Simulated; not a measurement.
# Phonons of GaN (P6_3mc) against volume, part 2 of 3

Aim: how do the optical modes of GaN (P6_3mc) move with volume?

DFT LDA, scalar-relativistic, plane waves, PAW; PAW set soft_1.

So far. Step 3 (Tight relaxation): The largest force component left is 0.049 meV/Å and the pressure is -0.001 GPa, within the tolerances set. The cell now holds 11.05 Å³/atom.

The database entry behind the starting cell differs from later determinations by our own check (about 0.3 % short, ideal inner coordinate), so it need not match the best structure at ambient conditions.

## 4. Modes at rest

The modes at rest are the reference of the series, and the response to a field gives the dielectric tensor and the Born charges.

Input file input.yaml:

```yaml
crystal:
  lattice:
    - [3.1516497509, 0.0, 0.0]
    - [-1.5758248755, 2.7294087481, 0.0]
    - [0.0, 0.0, 5.1383029429]
  atoms:
    - { symbol: "N", position: [0.3333333333, 0.6666666667, 0.375699071] }
    - { symbol: "N", position: [0.6666666667, 0.3333333333, 0.875699071] }
    - { symbol: Ga, position: [0.3333333333, 0.6666666667, -0.000699071] }
    - { symbol: Ga, position: [0.6666666667, 0.3333333333, 0.499300929] }
kpoints:
  mp_grid: { grid: [15, 15, 8] }
hamiltonian:
  xc: lda
  pseudopotentials: { kind: paw, paw: { folder: soft_1 }, xc_functional: pbe }
scf:
  occupations: { method: fixed }
output:
  eigenvalues: true
phonons:
  method: dfpt
  dielectric: true
  rigid_motions: translations
  raman: true
```

Run with:

```console
$ dft run input.yaml --threads 8 --pin off --max-ram 16384MiB --backend cpu --events-out ev --progress --plain --runs-dir out
```

Numbers of over 12 decimals in the logs are rounded to 6 here.

What it wrote:

```text
[...]
Crystal: 4 atoms, lattice volume = 44.200 Å³
Basis set: ecut = 420 eV, 845 PW (Γ), exchange–correlation on 48×48×72 points (8 copies of the dense FFT grid, shifted against one another)
Bands: 22, of which v1, the nominal top of the filled ones, is band 18 counted from 1 (17 counted from 0)
Symmetry: 12 space group operations
k-points: 488 of 1800 (irreducible under 2 space group operations, time reversal used)
[...]
SCF iter   1: F=—  HF=-8165.505431 eV  |F-HF|=—  |Δ(HF+E_count)|=         —  Δρ=1.07e-1  dr2=4.48e0  ethr=3.10e-3  ⟨swp⟩=4.0  Hψ=37943  notcnv=0  defer=83
[...]
SCF iter  10: F=-8164.198063 eV  HF=-8164.198063 eV  |F-HF|=9.09e-12  |Δ(HF+E_count)|=  4.73e-11  Δρ=2.90e-7  dr2=2.89e-11  ethr=1.00e-12  ⟨swp⟩=6.2  Hψ=57517  notcnv=0
SCF 1 converged in 10 iterations: F = -8164.198063 eV  dr2 = 2.89e-11
[...]
NSCF: frozen V_eff on 4 k-points
DFPT response loops at Γ: preconditioner auto → Resta (q_TF=auto, 2.637 Å⁻¹)  ε∞=5.3 (no band partly filled); β = 1.00, the filter's whole step (`scf.mixing.beta` (0.50) is not read by the response loops at its default; to damp them type it under 1.00, their step now; it binds the ground state too); Broyden in place of MSR1
── the response to a field inside a basis, on 16×16×8 k-points: an SCF that follows is theirs, and a resumed run solves both again ──
Bands: 19, of which v1, the nominal top of the filled ones, is band 18 counted from 1 (17 counted from 0)
k-points: 288
[...]
Eigensolver: Dense (288 Hₖ)
SCF iter   1: F=—  HF=-8164.197927 eV  |F-HF|=—  |Δ(HF+E_count)|=         —  Δρ=4.12e-4  dr2=1.56e-5  ethr=1.00e-1
[...]
SCF iter   7: F=-8164.197924 eV  HF=-8164.197924 eV  |F-HF|=9.09e-13  |Δ(HF+E_count)|=  1.36e-11  Δρ=7.06e-8  dr2=1.42e-12  ethr=1.00e-12
SCF 1 converged in 7 iterations: F = -8164.197924 eV  dr2 = 1.42e-12
[...]
SCF converged after 10 iterations
Free energy (F): -8164.198063 eV
[...]
Internal energy: -8164.198063 eV  (E = F + TS)
E sigma→0 (E₀):  -8164.198063 eV
Fermi energy:    9.827769 eV
[...]
--- Band table (eV; the first three rows and the last of 488) ---
  k-point 0: bands = [... 14 lower, 8.7434, 9.7747, 9.8278, 9.8278, 11.9621, 14.2038, 19.0454, 19.7429]
  k-point 1: bands = [... 14 lower, 8.7826, 9.2856, 9.7844, 9.7844, 12.3712, 14.2369, 18.9324, 19.7599]
  k-point 2: bands = [... 14 lower, 8.8953, 8.8953, 9.6621, 9.6621, 13.1154, 14.3154, 18.6505, 19.3606]
  k-point 487: bands = [... 14 lower, 5.6713, 6.0273, 7.7816, 8.1771, 15.6720, 16.1862, 17.2507, 17.9752]
--- Phonons (Γ-DFPT): 4 representative perturbations + reference, on 488 of 1800 k-points (Σ response iterations 13) ---
  k mesh reduced under 2 symmetry operations, with k and −k counted as one. Each operation leaves every solved perturbation unchanged. A smaller set is not considered because the run solves the response to a homogeneous field
  ASR residual: 2.253e-4 → 0.000e0 eV/Å²; symmetrization residual: 9.893e-6 eV/Å²
  ASR residual per site (eV/Å²): 2.25e-4 2.25e-4 5.86e-5 5.86e-5
  Γ frequencies (cm⁻¹): 0.00 0.00 0.00 139.85 139.85 335.92 538.36 560.35 560.35 569.48 569.48 698.05
  ε∞ (high-frequency dielectric tensor):
        5.619690    -0.000000    -0.000000
       -0.000000     5.619690    -0.000000
       -0.000000    -0.000000     5.794922
  ε⁰ (static dielectric tensor: ions relaxed, cell fixed):
        9.684493    -0.000000    -0.000000
       -0.000000     9.684493    -0.000000
       -0.000000    -0.000000    10.676524
  ε⁰ − ε∞ (ionic part):
        4.064803    -0.000000    -0.000000
       -0.000000     4.064803    -0.000000
       -0.000000    -0.000000     4.881602
  softest optical mode at Γ: 139.85 cm⁻¹; the repairs (sum rule, projections) moved no ω² at Γ by more than (2.58 cm⁻¹)²
  Born effective charges Z* (e; rows j = field, columns β = displacement):
    site 0:
        -2.58577    0.00000    0.00000
         0.00000   -2.58577    0.00000
         0.00000    0.00000   -2.72247
    site 1:
        -2.58577    0.00000    0.00000
         0.00000   -2.58577    0.00000
         0.00000    0.00000   -2.72247
    site 2:
         2.58577   -0.00000   -0.00000
        -0.00000    2.58577   -0.00000
        -0.00000   -0.00000    2.72247
    site 3:
         2.58577   -0.00000   -0.00000
        -0.00000    2.58577   -0.00000
        -0.00000   -0.00000    2.72247
  Z* charge neutrality: 2.406e-3 e pre-enforcement
  solved inside a basis spanned on kpoints, on 16×16×8 k-points transformed towards the longest dipole: ε∞ is read to err by 1.8e-2, Z* by 1.5e-2 e (field_mesh: kpoints solves on kpoints); Z* is corrected for what the basis lacks
  Raman tensors (in the event stream and the table raman_tensors.tsv): an entry may err by 2.1e-2 Å², one of the second-order susceptibility by 3.9e-2 pm/V (basis, points and sum rule); their sum over the sites missed zero by 2.465e-5 Å² ahead of its enforcement
  optical modes at Γ without the LO–TO term, one row a degenerate level:
      ω (cm⁻¹)  modes    IR ((D/Å)²/amu)  static Raman (Å⁴/amu)  depolarisation
        139.85      2             0.0000                 0.3320           0.750
        335.92      1             0.0000                 0.0000               —
        538.36      1            29.3211                22.7815           0.738
        560.35      2            52.9008                 7.2559           0.750
        569.48      2             0.0000                30.8302           0.750
        698.05      1             0.0000                 0.0000               —
  optical modes at Γ + LO–TO along q̂ = [1.0000, 0.0000, 0.0000]:
      ω (cm⁻¹)  modes    IR ((D/Å)²/amu)  static Raman (Å⁴/amu)  depolarisation
        139.85      2             0.0000                 0.3320           0.750
        335.92      1             0.0000                 0.0000               —
        538.36      1            29.3211                22.7815           0.738
        560.35      1            26.4504                 3.6279           0.750
        569.48      2             0.0000                30.8302           0.750
        698.05      1             0.0000                 0.0000               —
        735.61      1            26.4504                 7.9552           0.750
  optical modes at Γ + LO–TO along q̂ = [0.0000, 1.0000, 0.0000]:
      ω (cm⁻¹)  modes    IR ((D/Å)²/amu)  static Raman (Å⁴/amu)  depolarisation
        139.85      2             0.0000                 0.3320           0.750
        335.92      1             0.0000                 0.0000               —
        538.36      1            29.3211                22.7815           0.738
        560.35      1            26.4504                 3.6279           0.750
        569.48      2             0.0000                30.8302           0.750
        698.05      1             0.0000                 0.0000               —
        735.61      1            26.4504                 7.9552           0.750
  optical modes at Γ + LO–TO along q̂ = [0.0000, 0.0000, 1.0000]:
      ω (cm⁻¹)  modes    IR ((D/Å)²/amu)  static Raman (Å⁴/amu)  depolarisation
        139.85      2             0.0000                 0.3320           0.750
        335.92      1             0.0000                 0.0000               —
        560.35      2            52.9008                 7.2559           0.750
        569.48      2             0.0000                30.8302           0.750
        698.05      1             0.0000                 0.0000               —
        730.75      1            29.3211                37.0192           0.731
```

It took 4.9 min on 8 threads of Arm Neoverse V2, shared host; peak memory 3.8 GiB; 38 min of CPU time.

The column dr2 measures how far the density is from self-consistency, as an energy; F and HF (Harris–Foulkes) agree once it is small.

This step gave:

| Property | Result |
| --- | --- |
| sum-rule residual before enforcement | 2.25e-4 eV/Å² |
| miss of the charge sum rule | 0.002406 e |
| estimated error of the dielectric tensor | 0.01789 |
| estimated error of the Born charges | 0.01549 e |
| point group | 6mm |
| highest optical mode at the zone centre (no LO-TO term) | 698.0 cm⁻¹ |
| lowest optical zone-centre mode | 139.8 cm⁻¹ |
| mean high-frequency dielectric constant | 5.678 |
| largest Born charge (third of the trace) | -2.631 e |
| mean static dielectric constant | 10.02 |
| top of the zone-centre spectrum with the field | 735.6 cm⁻¹ |

Without the LO-TO term. Patterns of degenerate modes are one choice out of their space. Modes at Γ, with each element's share of the kinetic energy:

```csv
mode,frequency (cm⁻¹),symmetry,N %,Ga %
1,0.0,acoustic,17,83
2,0.0,acoustic,17,83
3,0.0,acoustic,17,83
4,139.8,E2,12,88
5,139.8,E2,12,88
6,335.9,B1,0,100
7,538.4,A1,83,17
8,560.4,E1,83,17
9,560.4,E1,83,17
10,569.5,E2,88,12
11,569.5,E2,88,12
12,698.0,B1,100,0
```

Displacements in mode 4 (139.8 cm⁻¹), the largest set to 1:
```
N1   0.00  0.82  0.00
N2   0.00 -0.82  0.00
Ga3  0.00 -1.00  0.00
Ga4  0.00  1.00  0.00
```

Displacements in mode 12 (698.0 cm⁻¹), the largest set to 1:
```
N1   0.00  0.00  1.00
N2   0.00  0.00 -1.00
Ga3  0.00  0.00 -0.02
Ga4  0.00  0.00  0.02
```

Optical modes at the zone centre, without and with the macroscopic field of the longitudinal modes; each column is sorted by frequency, so a row need not hold one and the same mode. Modes with and without the field, by row:

```csv
rank among optical modes,no field (cm⁻¹),"q along (1, 0, 0) (cm⁻¹)","q along (0, 0, 1) (cm⁻¹)"
1,139.8,139.8,139.8
2,139.8,139.8,139.8
3,335.9,335.9,335.9
4,538.4,538.4,560.4
5,560.4,560.4,560.4
6,560.4,569.5,569.5
7,569.5,569.5,569.5
8,569.5,698,698
9,698,735.6,730.8
```

Born charge (rows field, columns displacement) (e), principal values of the symmetric part by kind of site:

```csv
atom,atoms with these values,low,middle,high,mean
N1,2,-2.72,-2.59,-2.59,-2.63
Ga3,2,2.59,2.59,2.72,2.63
```

In full for Ga3:

```
2.59 0.00 0.00
0.00 2.59 0.00
0.00 0.00 2.72
```

High-frequency dielectric tensor:

```
5.62 0.00 0.00
0.00 5.62 0.00
0.00 0.00 5.79
```

Static dielectric tensor (ions relaxed, fixed cell):

```
 9.68  0.00  0.00
 0.00  9.68  0.00
 0.00  0.00 10.68
```

Transverse modes. Lines of the infrared spectrum (strongest = 100):

```csv
position (cm⁻¹),label,relative intensity
140,E2,0.0
336,B1,0.0
538,A1,55
560,E1,100
570,E2,0.0
698,B1,0.0
```

Activity x (w_L - w)^4 (n + 1)/w, 532 nm, 300 K; the tensors are static ones, while 532 nm light lies above the computed direct gap, where resonance would change the heights; modes without the macroscopic field alone. Lines of the Raman spectrum (strongest = 100):

```csv
position (cm⁻¹),label,relative intensity
140,E2,9.2
336,B1,0.0
538,A1,80
560,E1,24
570,E2,100
698,B1,0.0
```

Before it was imposed, the acoustic sum rule was missed by 2.3e-4 eV/Å² and the charge sum rule by 0.0024 e. Small misses are needed for a sound result but don't prove that mesh and cutoff are converged. The lowest optical mode is real, 140 cm⁻¹.

## 5. Relaxation of a member: 1.06 times the volume at rest

The cell is set to 1.06 times the volume at rest, and shape and atoms relax at that volume.

input.yaml, the sections that differ from step 4:

```yaml
crystal:
  lattice:
    - [3.2135928415, 0.0, 0.0]
    - [-1.6067964207, 2.7830530381, 0.0]
    - [0.0, 0.0, 5.2386545795]
  atoms:
    - { symbol: "N", position: [0.3333333333, 0.6666666667, 0.3757787936] }
    - { symbol: "N", position: [0.6666666667, 0.3333333333, 0.8757787936] }
    - { symbol: Ga, position: [0.3333333333, 0.6666666667, -0.0007787936] }
    - { symbol: Ga, position: [0.6666666667, 0.3333333333, 0.4992212064] }
output:
  forces: true
  stress: true
  eigenvalues: true
relax:
  adjacent_minimum: "off"
  f_tol: 0.001
  max_steps: 60
  cell: { stress_tol: 0.01, fix: [volume] }
# kpoints, hamiltonian, scf: as in step 4
# phonons: removed
```

What it wrote:

```text
[...]
Crystal: 4 atoms, lattice volume = 46.852 Å³
Basis set: ecut = 420 eV, 941 PW (Γ)
Bands: 22, of which v1, the nominal top of the filled ones, is band 18 counted from 1 (17 counted from 0)
Symmetry: 12 space group operations
[...]
k-points: 135 of 1800 (time reversal used)
[...]
--- Relaxed structure (4 steps of the walk, 3 accepted, 1 SCFs on fresh bases) ---
[...]
cell:  # Å, volume = 46.8524 Å³
    - [3.213621, -2.886773959382163e-11, 0]
    - [-1.606811, 2.783078, 0]
    - [0, 0, 5.238561]
  atoms:
    - { symbol: N, position: [0.333333, 0.666667, 0.375816] }
    - { symbol: N, position: [0.666667, 0.333333, 0.875816] }
    - { symbol: Ga, position: [0.333333, 0.666667, -0.000816017] }
    - { symbol: Ga, position: [0.666667, 0.333333, 0.499184] }
[key lines of the parts left out:]
SCF converged after 3 iterations
Free energy (F): -8164.107557 eV
Fermi energy:    8.936873 eV
P = ⅓ Tr σ = -10.3775 GPa (-103.775 kbar)
```

Wall time 7.1 s (8 threads); peak memory 0.53 GiB.

Little changed from the start: no atom moved by 0.005 Å and no cell edge by 0.1 %.

This step gave:

- pressure: -10.38 GPa
- gap on the k-mesh: 1.743 eV
- volume per atom: 11.71 Å³

The largest force component left is 0.018 meV/Å, at a pressure of -10.38 GPa.

## 6. Modes of this member: 1.06 times the volume at rest

The zone-centre modes follow for 1.06 times the volume at rest, with the response to a field.

input.yaml, the sections that differ from step 5:

```yaml
crystal:
  lattice:
    - [3.2136214622, 0.0, 0.0]
    - [-1.6068107311, 2.7830778244, 0.0]
    - [0.0, 0.0, 5.2385612683]
  atoms:
    - { symbol: "N", position: [0.3333333333, 0.6666666667, 0.3758160166] }
    - { symbol: "N", position: [0.6666666667, 0.3333333333, 0.8758160166] }
    - { symbol: Ga, position: [0.3333333333, 0.6666666667, -0.0008160166] }
    - { symbol: Ga, position: [0.6666666667, 0.3333333333, 0.4991839834] }
output:
  eigenvalues: true
phonons:
  method: dfpt
  dielectric: true
  rigid_motions: translations
# kpoints, hamiltonian, scf: as in step 5
# relax: removed
```

What it wrote:

```text
[...]
Crystal: 4 atoms, lattice volume = 46.852 Å³
Basis set: ecut = 420 eV, 941 PW (Γ), exchange–correlation on 48×48×72 points (8 copies of the dense FFT grid, shifted against one another)
Bands: 22, of which v1, the nominal top of the filled ones, is band 18 counted from 1 (17 counted from 0)
Symmetry: 12 space group operations
k-points: 488 of 1800 (irreducible under 2 space group operations, time reversal used)
[...]
SCF iter   1: F=—  HF=-8165.261476 eV  |F-HF|=—  |Δ(HF+E_count)|=         —  Δρ=9.95e-2  dr2=3.99e0  ethr=3.10e-3  ⟨swp⟩=4.0  Hψ=37809  notcnv=0  defer=60
[...]
SCF iter  10: F=-8164.107559 eV  HF=-8164.107559 eV  |F-HF|=4.73e-11  |Δ(HF+E_count)|=  7.46e-11  Δρ=4.23e-7  dr2=6.60e-11  ethr=1.00e-12  ⟨swp⟩=6.9  Hψ=60500  notcnv=0
SCF 1 converged in 10 iterations: F = -8164.107559 eV  dr2 = 6.60e-11
[...]
Bands: 19, of which v1, the nominal top of the filled ones, is band 18 counted from 1 (17 counted from 0)
k-points: 288 of 2048 (irreducible under 4 space group operations, time reversal used)
[...]
Eigensolver: Dense (288 Hₖ)
SCF iter   1: F=—  HF=-8164.106963 eV  |F-HF|=—  |Δ(HF+E_count)|=         —  Δρ=3.64e-4  dr2=1.41e-5  ethr=1.00e-1
[...]
SCF iter   4: F=-8164.106959 eV  HF=-8164.106959 eV  |F-HF|=4.60e-8  |Δ(HF+E_count)|=   1.20e-6  Δρ=8.77e-6  dr2=2.07e-8  ethr=8.47e-10
SCF 1 converged in 4 iterations: F = -8164.106959 eV  dr2 = 2.07e-8
[...]
WARN: field response: ε∞ stands inside a basis, on 16×16×8 points; the force constants stand on the 15×15×8 k-mesh, whose period is 12.92 times the interband length at k = (0.0000, 0.0000, 0.0000), direct gap 1.743 eV, under 14: take them and everything formed from them as unconverged, and compare with a denser kpoints.mp_grid
SCF converged after 10 iterations
Free energy (F): -8164.107559 eV
[...]
Internal energy: -8164.107559 eV  (E = F + TS)
E sigma→0 (E₀):  -8164.107559 eV
Fermi energy:    8.936879 eV
[...]
--- Band table (eV; the first three rows and the last of 488) ---
  k-point 0: bands = [... 14 lower, 7.9263, 8.8944, 8.9369, 8.9369, 10.6798, 12.9286, 17.8249, 18.5186]
  k-point 1: bands = [... 14 lower, 7.9629, 8.3803, 8.8968, 8.8968, 11.1224, 12.9619, 17.7146, 18.5381]
  k-point 2: bands = [... 14 lower, 8.0677, 8.0677, 8.7825, 8.7825, 11.8763, 13.0412, 17.4403, 18.1320]
  k-point 487: bands = [... 14 lower, 5.0430, 5.3660, 7.0261, 7.4066, 14.6080, 15.0118, 16.0257, 16.6744]
[...]
ASR residual: 3.693e-4 → 0.000e0 eV/Å²; symmetrization residual: 1.976e-5 eV/Å²
  ASR residual per site (eV/Å²): 3.69e-4 3.69e-4 2.56e-5 2.56e-5
[...]
ε∞ (high-frequency dielectric tensor):
        5.936903     0.000000     0.000000
        0.000000     5.936903     0.000000
        0.000000     0.000000     6.119281
  ε⁰ (static dielectric tensor: ions relaxed, cell fixed):
       10.592355     0.000000    -0.000000
        0.000000    10.592355     0.000000
       -0.000000     0.000000    11.798844
  ε⁰ − ε∞ (ionic part):
        4.655452     0.000000    -0.000000
        0.000000     4.655452     0.000000
       -0.000000     0.000000     5.679563
[...]
Born effective charges Z* (e; rows j = field, columns β = displacement):
    site 0:
        -2.61206   -0.00000   -0.00000
         0.00000   -2.61206   -0.00000
         0.00000    0.00000   -2.75350
    site 1:
        -2.61206   -0.00000    0.00000
         0.00000   -2.61206    0.00000
        -0.00000   -0.00000   -2.75350
    site 2:
         2.61206    0.00000   -0.00000
        -0.00000    2.61206   -0.00000
         0.00000   -0.00000    2.75350
    site 3:
         2.61206    0.00000   -0.00000
        -0.00000    2.61206   -0.00000
         0.00000   -0.00000    2.75350
  Z* charge neutrality: 1.803e-3 e pre-enforcement
  solved inside a basis spanned on kpoints, on 16×16×8 k-points, its susceptibility summed on 22×22×12: ε∞ is read to err by 1.7e-2, Z* by 1.5e-2 e (field_mesh: kpoints solves on kpoints); Z* is corrected for what the basis lacks
  optical modes at Γ without the LO–TO term, one row a degenerate level:
      ω (cm⁻¹)  modes    IR ((D/Å)²/amu)
        141.89      2             0.0000
        315.47      1             0.0000
        490.31      1            29.9932
        513.74      2            53.9818
        518.75      2             0.0000
        646.71      1             0.0000
  optical modes at Γ + LO–TO along q̂ = [1.0000, 0.0000, 0.0000]:
      ω (cm⁻¹)  modes    IR ((D/Å)²/amu)
        141.89      2             0.0000
        315.47      1             0.0000
        490.31      1            29.9932
        513.74      1            26.9909
        518.75      2             0.0000
        646.71      1             0.0000
        686.21      1            26.9909
  optical modes at Γ + LO–TO along q̂ = [0.0000, 1.0000, 0.0000]:
      ω (cm⁻¹)  modes    IR ((D/Å)²/amu)
        141.89      2             0.0000
        315.47      1             0.0000
        490.31      1            29.9932
        513.74      1            26.9909
        518.75      2             0.0000
        646.71      1             0.0000
        686.21      1            26.9909
  optical modes at Γ + LO–TO along q̂ = [0.0000, 0.0000, 1.0000]:
      ω (cm⁻¹)  modes    IR ((D/Å)²/amu)
        141.89      2             0.0000
        315.47      1             0.0000
        513.74      2            53.9818
        518.75      2             0.0000
        646.71      1             0.0000
        680.83      1            29.9932
```

It took 73 s on 8 threads; peak memory 2.3 GiB.

Numbers from this step:

```yaml
sum_rule_residual_before_enforcement: 3.69e-4 eV/Å²
miss_of_the_charge_sum_rule: 0.001803 e
estimated_error_of_the_dielectric_tensor: 0.01731
estimated_error_of_the_born_charges: 0.01543 e
highest_optical_mode_at_the_zone_centre_no_lo_to_term: 646.7 cm⁻¹
lowest_optical_zone_centre_mode: 141.9 cm⁻¹
mean_high_frequency_dielectric_constant: 5.998
largest_born_charge_third_of_the_trace: -2.659 e
mean_static_dielectric_constant: 10.99
top_of_the_zone_centre_spectrum_with_the_field: 686.2 cm⁻¹
```

Without the LO-TO term. Patterns of degenerate modes are one choice out of their space. The modes at Γ (shares of kinetic energy by element, %):

```csv
mode,frequency (cm⁻¹),symmetry,N %,Ga %
1,0.0,acoustic,17,83
2,0.0,acoustic,17,83
3,0.0,acoustic,17,83
4,141.9,E2,11,89
5,141.9,E2,11,89
6,315.5,B1,0,100
7,490.3,A1,83,17
8,513.7,E1,83,17
9,513.7,E1,83,17
10,518.8,E2,89,11
11,518.8,E2,89,11
12,646.7,B1,100,0
```

Transverse modes. Lines of the infrared spectrum (strongest = 100):

```csv
position (cm⁻¹),label,relative intensity
142,E2,0.0
316,B1,0.0
490,A1,56
514,E1,100
519,E2,0.0
647,B1,0.0
```

Without the LO-TO term the lowest optical mode is real, 142 cm⁻¹, and the highest lies at 646.7 cm⁻¹.

The log warns of the k mesh: “the force constants stand on the 15×15×8 k-mesh, whose period is 12.92 times the interband length at k = (0.0000, 0.0000, 0.0000), direct gap 1.743 eV, under 14: take them and everything formed from them as unconverged”. So the frequencies of this run count as unconverged too.

(Part 2 of 3 ends here.)

[Logs are printed without paths, hosts, clocks, repeated set-up lines and the standing remarks that a program may print on its own settings, such as how far it seeks lower states.]

[Hosts, paths, dates, database ids (printed as entryN), source tags and the programs' standing remarks are cut or masked in the printed files.]
